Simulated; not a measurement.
# 2H-GdCl2 monolayer in a perpendicular field, part 2 of 2

What dipole does a perpendicular field induce in the 2H-GdCl2 monolayer, and does the gap follow? A positive field points along +c.

Plane-wave DFT, r2SCAN-D4, built-in PAW.

So far, gap along the path (eV): 0.896 in steps 3, 5, 6, 7 and 8.

## Step 9: Response, atoms held (continued)

Local field over the applied field, running mean. From the potentials at -0.1 and 0.1 V/Å; running mean over 2.5 Å. The local field over applied field by z:

| z (Å) | local field over applied field |
| --- | --- |
| 4.5 | 1.000 |
| 5.0 | 0.999 |
| 5.5 | 0.996 |
| 6.0 | 0.987 |
| 6.5 | 0.958 |
| 7.0 | 0.885 |
| 7.5 | 0.755 |
| 8.0 | 0.595 |
| 8.5 | 0.436 |
| 9.0 | 0.305 |
| 9.5 | 0.220 |
| 10.0 | 0.192 |
| 10.5 | 0.194 |
| 11.0 | 0.194 |
| 11.5 | 0.192 |
| 12.0 | 0.221 |
| 12.5 | 0.306 |
| 13.0 | 0.437 |
| 13.5 | 0.596 |
| 14.0 | 0.756 |
| 14.5 | 0.886 |
| 15.0 | 0.959 |
| 15.5 | 0.987 |
| 16.0 | 0.996 |
| 16.5 | 0.999 |
| 17.0 | 1.000 |

Electrons, planar mean, per unit field. Induced electron density against z:

| z (Å) | induced electron density (e/Å³ per V/Å) |
| --- | --- |
| 4.5 | 1.1e-6 |
| 5.0 | 3.6e-6 |
| 5.5 | 1.3e-5 |
| 6.0 | 4.7e-5 |
| 6.5 | 1.7e-4 |
| 7.0 | 5.7e-4 |
| 7.5 | 0.00167 |
| 8.0 | 0.00330 |
| 8.5 | 0.00267 |
| 9.0 | 8.9e-4 |
| 9.5 | -2.5e-4 |
| 10.0 | -4.4e-4 |
| 10.5 | 2.1e-4 |
| 11.0 | -2.2e-4 |
| 11.5 | 4.4e-4 |
| 12.0 | 2.4e-4 |
| 12.5 | -9.0e-4 |
| 13.0 | -0.00269 |
| 13.5 | -0.00330 |
| 14.0 | -0.00166 |
| 14.5 | -5.7e-4 |
| 15.0 | -1.7e-4 |
| 15.5 | -4.6e-5 |
| 16.0 | -1.2e-5 |
| 16.5 | -3.5e-6 |
| 17.0 | -1.0e-6 |

By hand: between -0.1 and 0.1 V/Å the dipole changes by 0.05998 e·Å, a slope of 0.2999 e·Å²/V. A perfect conductor of thickness t has p = ε₀AEt, so t = 180.95 × 0.2999 / 12.130 = 4.47 Å (e/ε₀ = 180.95 V·Å, A in Å²).

The induced dipole is that of a conductor 4.47 Å thick.

## Step 10: A changed input: basis.xc_grid = 3 and crystal.symmetry = {"detect": false}

This step: plane-wave DFT, r2SCAN-D4, built-in PAW.

A run with a changed input: it repeats the earlier run at 0.1 V/Å with basis.xc_grid to 3 and crystal.symmetry to detect: false.

input.yaml reads:

```yaml
crystal:
  lattice:
    - [3.7425301267, 0.0, 0.0]
    - [-1.8712650633, 3.2411261641, 0.0]
    - [0.0, 0.0, 21.4970577349]
  atoms:
    - { symbol: Cl, position: [0.3333333333, 0.6666666667, 0.4186619449], spin: 0.01 }
    - { symbol: Gd, position: [0.0, 0.0, 0.5], spin: 7.3 }
    - { symbol: Cl, position: [0.3333333333, 0.6666666667, 0.5813380551], spin: 0.01 }
  symmetry: { detect: false }
magnetization:
  spin_polarized: true
kpoints:
  mp_grid: { grid: [12, 12, 1] }
  band_path:
    path: [[0, 0, 0], [0.5, 0, 0], [0.33333333, 0.33333333, 0], [0, 0, 0]]
    npoints: 16
hamiltonian:
  xc: r2scan
  dispersion: d4
scf:
  occupations: { method: fermi_dirac, width: 0.05 }
  convergence: { dr2_threshold: 1.0e-10 }
efield:
  axis: 3
  dipole_correction: true
  ramp_position: 0.9405
  ramp_width: 0.1191
  amplitude: 0.1
output:
  write_potential: true
  write_density: true
  volumetric_format: npy
basis:
  xc_grid: 3
```

Launch:

```sh
$ dft run input.yaml --threads 4 --pin off --max-ram 6144MiB --backend cpu --events-out ev --progress --plain --runs-dir out
```

Wall time 66 s (4 threads of Intel Xeon Platinum 8375C at 2.90GHz (Ice Lake), shared host); peak memory 1.8 GiB.

Numbers from this step:

```yaml
site_moments: 0.01138, 7.300, 0.01094 μB
dipole_along_the_normal: 0.02999 e·Å
gap_along_the_path: 0.8956 eV
gap_the_smaller_of_path_and_mesh: 0.8956 eV
```

Deep bands are left out, so band numbers here count from the lowest band kept and differ from the log's. The electronic bands at the labelled points (eV, zero at the Fermi level of the run, which the smearing sets inside the gap; # counts the bands kept):

| point | up #14 | up #15 | up #16 | up #17 | down #7 | down #8 | down #9 | down #10 |
| --- | --- | --- | --- | --- | --- | --- | --- | --- |
| Γ | -0.40 | 1.33 | 1.33 | 1.63 | 0.50 | 0.81 | 0.81 | 0.83 |
| halfway | -0.92 | 1.84 | 2.17 | 2.42 | 0.59 | 0.73 | 0.74 | 0.75 |
| M | -1.14 | 2.69 | 3.11 | 3.68 | 0.68 | 0.70 | 0.70 | 0.74 |
| halfway | -0.85 | 2.57 | 3.06 | 3.54 | 0.67 | 0.69 | 0.70 | 0.71 |
| K | -0.49 | 2.14 | 3.12 | 3.34 | 0.67 | 0.68 | 0.70 | 0.71 |
| halfway | -0.94 | 1.67 | 2.65 | 2.75 | 0.60 | 0.71 | 0.72 | 0.76 |
| Γ | -0.40 | 1.33 | 1.33 | 1.63 | 0.50 | 0.81 | 0.81 | 0.83 |

| quantity | this run | earlier run | difference |
| --- | --- | --- | --- |
| dipole along the normal (e·Å) | 0.02999 | 0.02999 | -5.2e-8 |
| gap along the path (eV) | 0.8956 | 0.8956 | 0 |
| total moment (μB) | 8.000 | 8.000 | -8.2e-11 |

Nothing in the table moves by 0.01 in its unit (for the dipole 0.5 % and 5e-5 e·Å). The run took 17 SCF cycles against 18.

No band crosses the Fermi level on this path.

## Step 11: The same run with other settings

Another changed input: it repeats the earlier run at 0.1 V/Å with scf.occupations.width from 0.05 to 0.3.

input.yaml: that of step 10 with these lines changed.

```diff
@@ -9,3 +9,2 @@
     - { symbol: Cl, position: [0.3333333333, 0.6666666667, 0.5813380551], spin: 0.01 }
-  symmetry: { detect: false }
 magnetization:
@@ -21,3 +20,3 @@
 scf:
-  occupations: { method: fermi_dirac, width: 0.05 }
+  occupations: { method: fermi_dirac, width: 0.3 }
   convergence: { dr2_threshold: 1.0e-10 }
@@ -33,3 +32 @@
   volumetric_format: npy
-basis:
-  xc_grid: 3
```

The job ended after 49 s (4 threads; peak memory 1.3 GiB; 3.1 min of CPU time).

| quantity | this run | earlier run | difference |
| --- | --- | --- | --- |
| dipole along the normal (e·Å) | 0.03002 | 0.02999 | 2.7e-5 |
| gap along the path (eV) | 1.076 | 0.8956 | 0.18 |
| total moment (μB) | 7.767 | 8.000 | -0.23 |

What moves beyond 0.01 in its unit (for the dipole 0.5 % and 5e-5 e·Å): gap along the path (+0.181 eV) and total moment (-0.233 μB).

The change shows in the results, which are not taken further.

## Step 12: What came out

- gap without field: 0.896 eV
- ionisation energy, upper face: 4.58 eV
- electron affinity, upper face: 3.68 eV
- equivalent conductor thickness, atoms held: 4.47 Å

In words: The induced dipole equals that of a perfect conductor 4.47 Å thick, while the outer atoms lie 3.50 Å apart; an out-of-plane ε follows only once a thickness t is chosen, by 1 − 1/ε = 4.47 Å / t. The gap stays within 0.01 eV of 0.90 eV over the fields run, up to 0.35 V/Å in size. Semilocal functionals give gaps that are too small, and excitons are not included. The magnetic order is the one reached from the typed start; other orders were not compared. Spin-orbit coupling is left out, which matters for the bands of elements this heavy.

[Logs are printed without paths, hosts, clocks, repeated set-up lines and the standing remarks that a program may print on its own settings, such as how far it seeks lower states.]

[Hosts, paths, dates, database ids (printed as entryN), source tags and the programs' standing remarks are cut or masked in the printed files.]

[Maps of the electrostatic potential energy from the program leave out the sawtooth potential of an applied field or a dipole correction, so their vacuum need not be flat; planar profiles and work functions include it.]
